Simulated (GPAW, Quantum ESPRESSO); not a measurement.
**I K ELNES/XANES of I (I4/mmm) from DFT**

Aim: the near-edge shape at the I K edge of I (I4/mmm), and what the core hole does to it.

Program: Quantum ESPRESSO 7.5. Level of theory: X-ray absorption near-edge structure, plane-wave PAW LDA, one-electron final states by a Lanczos continued fraction. Results are calculated unless marked as measured.

This is not the structure that I takes at ambient pressure and room temperature (space group No. 64); it is a model or a phase of other conditions.

## 1. The structure

It takes space group I4/mmm (No. 139, tetragonal). The conventional cell has a = 3.235 Å, b = 3.235 Å, c = 8.530 Å, α = 90.00°, β = 90.00°, γ = 90.00°. I has 4 I at 3.23 Å nearest.

## 2. The field without a hole

The ground state comes first: it tells whether the system has a gap, which decides how the excited electron is treated.

The PAW data sets are made with ld1.x, with reconstruction data.

Contents of scf.in:

```
&control
   calculation='scf', prefix='x', pseudo_dir='../pp', outdir='tmp', tprnfor=.true.
/
&system
   ibrav=0, nat=1, ntyp=1, nbnd=8
   ecutwfc=40, ecutrho=220
   occupations='smearing', smearing='mv', degauss=0.015
/
&electrons
   conv_thr=1.0e-08, electron_maxstep=120
   mixing_beta=0.5
/
ATOMIC_SPECIES
I3 1.0 I.lda-n-kjpaw.UPF
CELL_PARAMETERS angstrom
  -1.61745600 1.61745600 4.26480800
  1.61745600 -1.61745600 4.26480800
  1.61745600 1.61745600 -4.26480800
ATOMIC_POSITIONS crystal
I3   0.00000000 0.00000000 0.00000000
K_POINTS automatic
11 11 11 0 0 0
```

Command:

```console
$ OMP_NUM_THREADS=1 mpirun --oversubscribe --bind-to none -np 4 pw.x -nk 4 -in scf.in > scf.out
```

The program printed:

```text
     [... banner and references ...]
using ibrav=0 with symmetry is DISCOURAGED, use correct ibrav instead

     G-vector sticks info
     --------------------

     Using Slab Decomposition

     bravais-lattice index     =            0
     lattice parameter (alat)  =       9.1454  a.u.
     unit-cell volume          =     301.1765 (a.u.)^3
     number of atoms/cell      =            1
     number of atomic types    =            1
     number of electrons       =         7.00
     number of Kohn-Sham states=            8
     kinetic-energy cutoff     =      40.0000  Ry
     charge density cutoff     =     220.0000  Ry
     scf convergence threshold =      1.0E-08
     mixing beta               =       0.5000
     number of iterations used =            8  plain     mixing
     Exchange-correlation= SLA  PZ   NOGX NOGC
                           (   1   1   0   0   0   0   0)

     celldm(1)=   9.145360  celldm(2)=   0.000000  celldm(3)=   0.000000
     celldm(4)=   0.000000  celldm(5)=   0.000000  celldm(6)=   0.000000

     crystal axes: (cart. coord. in units of alat)
               a(1) = (  -0.334219   0.334219   0.881247 )
               a(2) = (   0.334219  -0.334219   0.881247 )
               a(3) = (   0.334219   0.334219  -0.881247 )

     reciprocal axes: (cart. coord. in units 2 pi/alat)
               b(1) = ( -0.000000  1.496027  0.567378 )
               b(2) = (  1.496027 -0.000000  0.567378 )
               b(3) = (  1.496027  1.496027  0.000000 )

     ../pp/I.lda-n-kjpaw.UPF
     Pseudo is Projector augmented-wave + core cor, Zval =  7.0
     Shape of augmentation charge: PSQ
     Using radial grid of 1247 points,  6 beta functions with:
                l(1) =   0
                l(2) =   0
                l(3) =   1
                l(4) =   1
                l(5) =   2
                l(6) =   2
     Q(r) pseudized with 0 coefficients

     atomic species   valence    mass     pseudopotential
     I3                7.00     1.00000     I ( 1.00)

     16 Sym. Ops., with inversion, found

   Cartesian axes

     site n.     atom                  positions (alat units)
         1        I3     tau(   1) = (   0.0000000   0.0000000   0.0000000  )

     number of k points=   126  Marzari-Vanderbilt smearing, width (Ry)=  0.0150

     Number of k-points >= 100: set verbosity='high' to print them.

     Dense  grid:    16595 G-vectors     FFT dimensions: (  45,  45,  45)

     Smooth grid:    10385 G-vectors     FFT dimensions: (  40,  40,  40)

     Initial potential from superposition of free atoms

     starting charge       6.9999, renormalised to       7.0000
     Starting wfcs are    4 randomized atomic wfcs +    4 random wfcs
     Checking if some PAW data can be deallocated...

     per-process dynamical memory:    25.1 Mb

     Self-consistent Calculation

     iteration #  1     ecut=    40.00 Ry     beta= 0.50
     Davidson diagonalization with overlap
     ethr =  1.00E-02,  avg # of iterations =  6.7

     Threshold (ethr) on eigenvalues was too large:
     Diagonalizing with lowered threshold

     Davidson diagonalization with overlap
     ethr =  9.01E-05,  avg # of iterations =  5.4

     total energy              =    -367.24722649 Ry
     estimated scf accuracy    <       0.00629656 Ry

     iteration #  2     ecut=    40.00 Ry     beta= 0.50
     Davidson diagonalization with overlap
     ethr =  9.00E-05,  avg # of iterations =  1.1

     total energy              =    -367.24730913 Ry
     estimated scf accuracy    <       0.00066954 Ry

     iteration #  3     ecut=    40.00 Ry     beta= 0.50
     Davidson diagonalization with overlap
     ethr =  9.56E-06,  avg # of iterations =  3.7

     total energy              =    -367.24740237 Ry
     estimated scf accuracy    <       0.00001146 Ry

     iteration #  4     ecut=    40.00 Ry     beta= 0.50
     Davidson diagonalization with overlap
     ethr =  1.64E-07,  avg # of iterations =  3.7

     total energy              =    -367.24740475 Ry
     estimated scf accuracy    <       0.00000086 Ry

     iteration #  5     ecut=    40.00 Ry     beta= 0.50
     Davidson diagonalization with overlap
     ethr =  1.22E-08,  avg # of iterations =  1.8

     total energy              =    -367.24740523 Ry
     estimated scf accuracy    <       0.00000001 Ry

     iteration #  6     ecut=    40.00 Ry     beta= 0.50
     Davidson diagonalization with overlap
     ethr =  1.44E-10,  avg # of iterations =  3.4

     End of self-consistent calculation

     Number of k-points >= 100: set verbosity='high' to print the bands.

     the Fermi energy is     2.7412 ev

!    total energy              =    -367.24740524 Ry
     total all-electron energy =    -14221.363513 Ry
     estimated scf accuracy    <          1.1E-09 Ry
     smearing contrib. (-TS)   =      -0.00042131 Ry
     internal energy E=F+TS    =    -367.24698393 Ry

     The total energy is F=E-TS. E is the sum of the following terms:
     one-electron contribution =       0.49821439 Ry
     hartree contribution      =       2.99271068 Ry
     xc contribution           =     -15.74840359 Ry
     ewald contribution        =     -20.21244703 Ry
     one-center paw contrib.   =    -334.77705837 Ry

     convergence has been achieved in   6 iterations

     Forces acting on atoms (cartesian axes, Ry/au):

     atom    1 type  1   force =     0.00000000    0.00000000    0.00000000

     Total force =     0.000000     Total SCF correction =     0.000000

     XML data file, charge density, pseudopotentials, collected wavefunctions

=------------------------------------------------------------------------------=
   JOB DONE.
=------------------------------------------------------------------------------=
```

Wall time 5.6 s (4 MPI ranks of AMD EPYC 9R14 (Zen 4), shared host); peak memory 0.07 GiB.

Absorbing atoms carry a label of their own (element plus a letter or digit), as the spectrum program needs them as separate species.

The mesh shows no gap, so the system is treated as a metal and the core electron is put at the Fermi level (neutral cell).

## 3. Spectrum without a core hole, I atom 1

Without a hole the spectrum is the empty density of states of the right symmetry on the absorber, weighted by matrix elements. It needs only the small cell and serves as the baseline.

The absorber has 4 I at 3.23 Å (square planar, site symmetry 4/mmm).

Contents of xspectra.in:

```
&input_xspectra
   calculation='xanes_dipole', edge='K'
   prefix='x', outdir='tmp', xiabs=1, xe0=2.7412
   xonly_plot=.false., x_save_file='xanes.sav'
   xniter=3000, xcheck_conv=20, xerror=0.005
   xcoordcrys=.false., xepsilon(1)=1, xepsilon(2)=0, xepsilon(3)=0
/
&plot
   xnepoint=501, xemin=-10, xemax=70, terminator=.true., cut_occ_states=.true.
   xgamma=0.4
/
&pseudos
   filecore='../I.wfc'
/
&cut_occ
   cut_desmooth=0.1, cut_stepl=0.05, cut_stepu=0.05, cut_ierror=1e-5
/
10 10 10 0 0 0
```

Command:

```console
$ OMP_NUM_THREADS=1 mpirun --oversubscribe --bind-to none -np 4 xspectra.x -nk 4 -in xspectra.in > xspectra.out
```

The program printed:

```text
     [... banner and references ...]
Reading input_file

     calculation: xanes_dipole

     xepsilon  [cartesian coordinates]:   1.000000   0.000000   0.000000

     xonly_plot: FALSE
        => complete calculation: Lanczos + spectrum plot

     filecore (core-wavefunction file): ../I.wfc

     main plot parameters:
        cut_occ_states: TRUE
        gamma_mode:  constant
        -> using xgamma [eV]:  0.40
        xemin [eV]: -10.00
        xemax [eV]:  70.00
        xnepoint:  501
        xe0 [eV]:   2.741200 (energy zero read in input file)

[...]
x_save_file name:
     ->  xanes.sav
     x_save_file version:  2

     ... End STEP 1 ...

     ... Begin STEP 2 ...

     The spectrum is calculated using the following parameters:
        xe0 [eV]:    2.7412
        the occupied states are elimintate from the spectrum
        xemin [eV]: -10.00
        xemax [eV]:  70.00
        xnepoint:  501
        constant broadening parameter [eV]:    0.400
        Core level energy [eV]: -0.3317E+05
         (from electron binding energy of neutral atoms in X-ray data booklet)

     Cross-section successfully written in xanes.dat

     ... End STEP 2 ...

                                END JOB XSpectra
```

Elapsed: 1.8 min, on 4 MPI ranks; peak memory 0.11 GiB; 7.2 min of CPU time.

The core hole lives too briefly for so narrow a line (tabulated full width 10.6 eV). The run keeps xgamma small, and the tables are broadened afterwards: Lorentzian half width 5.3 eV (not a setting of the program: the run's 0.4 eV curve was folded afterwards with a further Lorentzian).

The I K spectrum, I atom 1, no core hole (energy from the energy zero of the input (xe0, at the border of filled and empty states); intensity scaled to a mean of 1 over the first 20 eV; folded afterwards to Lorentzian half width 5.3 eV; the points at xe0, where the cut of filled states can leave a spike, are interpolated; polarised curves are means over the symmetry-equivalent atoms):

```tsv
E (eV)	isotropic	ε ⊥ c	ε ∥ c
-2.0	0.56	0.70	0.26
-1.5	0.59	0.75	0.28
-1.0	0.63	0.80	0.30
-0.5	0.66	0.84	0.32
0.0	0.70	0.88	0.34
0.5	0.72	0.90	0.36
1.0	0.74	0.92	0.39
1.5	0.76	0.93	0.42
2.0	0.77	0.93	0.45
2.5	0.78	0.93	0.48
3.0	0.78	0.92	0.52
3.5	0.79	0.91	0.56
4.0	0.80	0.90	0.59
4.5	0.80	0.89	0.64
5.0	0.82	0.89	0.68
5.5	0.83	0.89	0.71
6.0	0.84	0.89	0.75
6.5	0.86	0.90	0.79
7.0	0.88	0.91	0.82
7.5	0.90	0.92	0.84
8.0	0.92	0.94	0.87
8.5	0.94	0.96	0.89
9.0	0.96	0.98	0.91
9.5	0.97	1.00	0.92
10.0	0.99	1.02	0.94
10.5	1.01	1.04	0.96
11.0	1.03	1.06	0.97
11.5	1.05	1.08	0.99
12.0	1.07	1.10	1.01
12.5	1.09	1.12	1.03
13.0	1.11	1.14	1.05
13.5	1.13	1.16	1.07
14.0	1.15	1.17	1.09
14.5	1.16	1.19	1.11
15.0	1.18	1.20	1.13
15.5	1.19	1.22	1.14
16.0	1.21	1.23	1.16
16.5	1.22	1.25	1.17
17.0	1.23	1.26	1.19
17.5	1.25	1.27	1.20
18.0	1.26	1.28	1.21
18.5	1.27	1.29	1.22
19.0	1.27	1.30	1.22
19.5	1.28	1.30	1.23
20.0	1.28	1.31	1.23
20.5	1.29	1.31	1.23
21.0	1.29	1.31	1.23
21.5	1.28	1.31	1.23
22.0	1.28	1.31	1.23
22.5	1.28	1.30	1.23
23.0	1.27	1.29	1.23
23.5	1.27	1.29	1.24
24.0	1.26	1.28	1.24
24.5	1.26	1.27	1.24
25.0	1.26	1.26	1.24
25.5	1.26	1.26	1.25
26.0	1.25	1.26	1.25
26.5	1.26	1.25	1.26
27.0	1.26	1.25	1.27
27.5	1.26	1.25	1.27
28.0	1.26	1.25	1.28
28.5	1.27	1.26	1.29
29.0	1.27	1.26	1.30
29.5	1.28	1.26	1.31
30.0	1.29	1.27	1.32
30.5	1.29	1.27	1.33
31.0	1.30	1.28	1.34
31.5	1.31	1.28	1.35
32.0	1.31	1.29	1.36
```

Main maxima below 30 eV (height): 20.9 eV (1.29). A K edge sees empty p states on the absorber.

## 4. Reference energy of the supercell

The photon energy needs a difference of total energies, so the cell and mesh of the coming hole run are first run without a hole.

Contents of scf.in:

```
&control
   calculation='scf', prefix='x', pseudo_dir='../pp', outdir='tmp', tprnfor=.true.
/
&system
   ibrav=0, nat=5, ntyp=1, nbnd=22
   ecutwfc=40, ecutrho=220
   occupations='smearing', smearing='mv', degauss=0.015
/
&electrons
   conv_thr=5.0e-08, electron_maxstep=120
   mixing_beta=0.5
/
ATOMIC_SPECIES
I 1.0 I.lda-n-kjpaw.UPF
CELL_PARAMETERS angstrom
  1.61745600 4.85236800 -4.26480800
  4.85236800 -1.61745600 -4.26480800
  -4.85236800 1.61745600 -4.26480800
ATOMIC_POSITIONS crystal
I    0.00000000 0.00000000 0.00000000
I    0.20000000 0.20000000 0.60000000
I    0.40000000 0.40000000 0.20000000
I    0.60000000 0.60000000 0.80000000
I    0.80000000 0.80000000 0.40000000
K_POINTS automatic
5 5 5 0 0 0
```

Command:

```console
$ OMP_NUM_THREADS=1 mpirun --oversubscribe --bind-to none -np 4 pw.x -nk 4 -in scf.in > scf.out
```

The program printed:

```text
     [... banner and references ...]
[banner, memory and clock lines left out]
Found identity + (  0.2000  0.2000 -0.4000) symmetry
     This is a supercell, fractional translations are disabled
     using ibrav=0 with symmetry is DISCOURAGED, use correct ibrav instead

     G-vector sticks info

     bravais-lattice index     =            0
     lattice parameter (alat)  =      12.5848  a.u.
     unit-cell volume          =    1505.8823 (a.u.)^3
[...]
atom    2 type  1   force =     0.00001964   -0.00004039    0.00000000
     atom    3 type  1   force =    -0.00004039   -0.00001964   -0.00000000
     atom    4 type  1   force =     0.00004039    0.00001964    0.00000000
     atom    5 type  1   force =    -0.00001964    0.00004039   -0.00000000

     Total force =     0.000090     Total SCF correction =     0.000066
     SCF correction compared to forces is large: reduce conv_thr to get better values

     XML data file, charge density, pseudopotentials, collected wavefunctions
[key lines of the parts left out:]
!    total energy              =   -1836.23626579 Ry
the Fermi energy is     2.6487 ev
convergence has been achieved in   8 iterations
```

Run time: 13 s. Hardware: 4 MPI ranks; peak memory 0.18 GiB.

Reference energy: -967457.528 eV with the cores included.

## 5. The atom with a core hole

The frozen core must hold the hole, so the absorber gets a data set of its own.

Contents of I.lda-n-kjpaw-1sch.ld1.in:

```
&input
   title='I', zed=53., rel=1, iswitch=3, dft='PZ',
   config='1s1 2s2 2p6 3s2 3p6 3d10 4s2 4p6 5s2 5p6 4d10 5d-1'
/
&inputp
   file_pseudopw='I.lda-n-kjpaw-1sch.UPF', author='',
   lpaw=.true.,
   pseudotype=3,
   lloc=-1,
   rcloc=2.1,
   which_augfun='PSQ',
   rmatch_augfun_nc=.true.,
   nlcc=.true.,
   new_core_ps=.true.,
   rcore=1.8,
   tm=.true.,
   zval=8,
   lgipaw_reconstruction=.true., use_paw_as_gipaw=.true.
/
6
5S  1  0  2.00  0.00  1.50  1.80  0.0
5S  1  0  0.00  6.30  1.50  1.80  0.0
5P  2  1  6.00  0.00  1.80  2.00  0.0
5P  2  1  0.00  6.30  1.80  2.00  0.0
5D  3  2  0.00  0.50  1.60  2.10  0.0
5D  3  2  0.00  4.30  1.60  2.10  0.0
```

Command:

```console
$ ld1.x < I.lda-n-kjpaw-1sch.ld1.in > I.lda-n-kjpaw-1sch.ld1.out
```

The program printed:

```text
     [... banner and references ...]
PAW data will be used for GIPAW calculation
     --------------------------- All-electron run ----------------------------

     I
     scalar relativistic calculation

     atomic number is 53.00
     dft =PZ   lsd =0 sic =0 latt =0  beta=0.20 tr2=1.0E-14
     Exchange-correlation= PZ
                           (   1   1   0   0   0   0   0)
     mesh =1247 r(mesh) =  99.95380 a.u. xmin = -7.00 dx = 0.01250
     1 Ry =  13.60569312 eV, c = 137.03599908

     n l     nl                  e(Ry)          e(Ha)          e(eV)
     1 0     1S 1( 1.00)     -2473.6601     -1236.8300    -33655.8596
     2 0     2S 1( 2.00)      -388.0928      -194.0464     -5280.2712
     2 1     2P 1( 6.00)      -352.0008      -176.0004     -4789.2144
[...]
3 2     3D 1(10.00)       -48.1656       -24.0828      -655.3269
[...]
4 2     4D 1(10.00)        -4.3947        -2.1974       -59.7930

     final scf error:  9.7E-15 reached in  35 iterations

     Etot =  -11775.417155 Ry,   -5887.708577 Ha, -160212.712201 eV

     Ekin =   12259.081154 Ry,    6129.540577 Ha,  166793.296156 eV
     Encl =  -29048.725963 Ry,  -14524.362981 Ha, -395228.051063 eV
     Eh   =    5331.796850 Ry,    2665.898425 Ha,   72542.791733 eV
     Exc  =    -317.569196 Ry,    -158.784598 Ha,   -4320.749027 eV

     normalization and overlap integrals

     s(1S/1S) =  1.000000  <r> =   0.0271  <r2> =    0.0010  r(max) =   0.0175
     s(1S/2S) = -0.015294
     s(1S/3S) = -0.006480
     s(1S/4S) = -0.003004
[...]
s(2S/2S) =  1.000000  <r> =   0.1157  <r2> =    0.0158  r(max) =   0.0982
[...]
s(2P/2P) =  1.000000  <r> =   0.1006  <r2> =    0.0123  r(max) =   0.0785
[...]
Ekin =   12259.081154 Ry,    6129.540577 Ha,  166793.296156 eV
     Encl =  -29048.725963 Ry,  -14524.362981 Ha, -395228.051063 eV
     Eh   =    5331.796850 Ry,    2665.898425 Ha,   72542.791733 eV
     Exc  =    -317.569196 Ry,    -158.784598 Ha,   -4320.749027 eV

     normalization and overlap integrals

[...]
s(3S/5S) = -0.000447
[...]
s(3P/5P) = -0.000323
     s(3D/3D) =  1.000000  <r> =   0.2809  <r2> =    0.0933  r(max) =   0.2270
     s(3D/4D) = -0.000726
     s(4S/4S) =  1.000000  <r> =   0.7213  <r2> =    0.5879  r(max) =   0.6651
     s(4S/5S) = -0.000289
     s(4P/4P) =  1.000000  <r> =   0.7660  <r2> =    0.6686  r(max) =   0.6905
     s(4P/5P) = -0.000209
     s(5S/5S) =  1.000000  <r> =   1.8677  <r2> =    3.9551  r(max) =   1.6359
     s(5P/5P) =  1.000000  <r> =   2.3102  <r2> =    6.1670  r(max) =   1.9007
     s(4D/4D) =  1.000000  <r> =   0.8766  <r2> =    0.8979  r(max) =   0.7443

     ------------------------ End of All-electron run ------------------------

     ---------------------- Testing the pseudopotential ----------------------

     I
     scalar relativistic calculation

     atomic number is 53.00   valence charge is  8.00
     dft = SLA  PZ   NOGX NOGC   lsd =0 sic =0 latt =0  beta=0.20 tr2=1.0E-14
     mesh =1247 r(mesh) =  99.95380 xmin = -7.00 dx = 0.01250

     n l     nl             e AE (Ry)        e PS (Ry)    De AE-PS (Ry)
     1 0     5S   1( 2.00)       -1.44587       -1.44587        0.00000
     2 1     5P   1( 6.00)       -0.61795       -0.61795        0.00000

     eps = 1.1E-17  iter =  6

     Etot =  -11775.417155 Ry,   -5887.708577 Ha, -160212.712201 eV
     Etotps =  -341.097237 Ry,    -170.548619 Ha,   -4640.864333 eV

     Ekin =      59.597280 Ry,      29.798640 Ha,     810.862299 eV
     Encl =    -109.447291 Ry,     -54.723645 Ha,   -1489.106249 eV
     Ehrt =      26.321960 Ry,      13.160980 Ha,     358.128514 eV
     Ecxc =    -317.569187 Ry,    -158.784593 Ha,   -4320.748898 eV
     (Ecc =      -7.857045 Ry,      -3.928522 Ha,    -106.900539 eV)

     ---------------------- End of pseudopotential test ----------------------
```

Run time: 1.1 s. Hardware: 1 MPI rank; peak memory 0.13 GiB.

Removing the core electron and adding it to the valence shell costs the free atom 33276.9 eV.

(Part 1 of 2 ends here.)

[Banner, clock and machine lines of the logs are left out without a mark of their own.]

[Logs are printed without paths, hosts, clocks, repeated set-up lines and the standing remarks that a program may print on its own settings, such as how far it seeks lower states.]

[Hosts, paths, dates, database ids (printed as entryN), source tags and the programs' standing remarks are cut or masked in the printed files.]

[Lists of maxima count a maximum above −3 eV only where it reaches 4 % of the highest in the window and stands out from its surroundings by 2 % of it (1.5 % where it reaches 55 %); shoulders and weaker maxima are passed over, and of the rest the first, up to two pre-edge ones and the few strongest are named.]
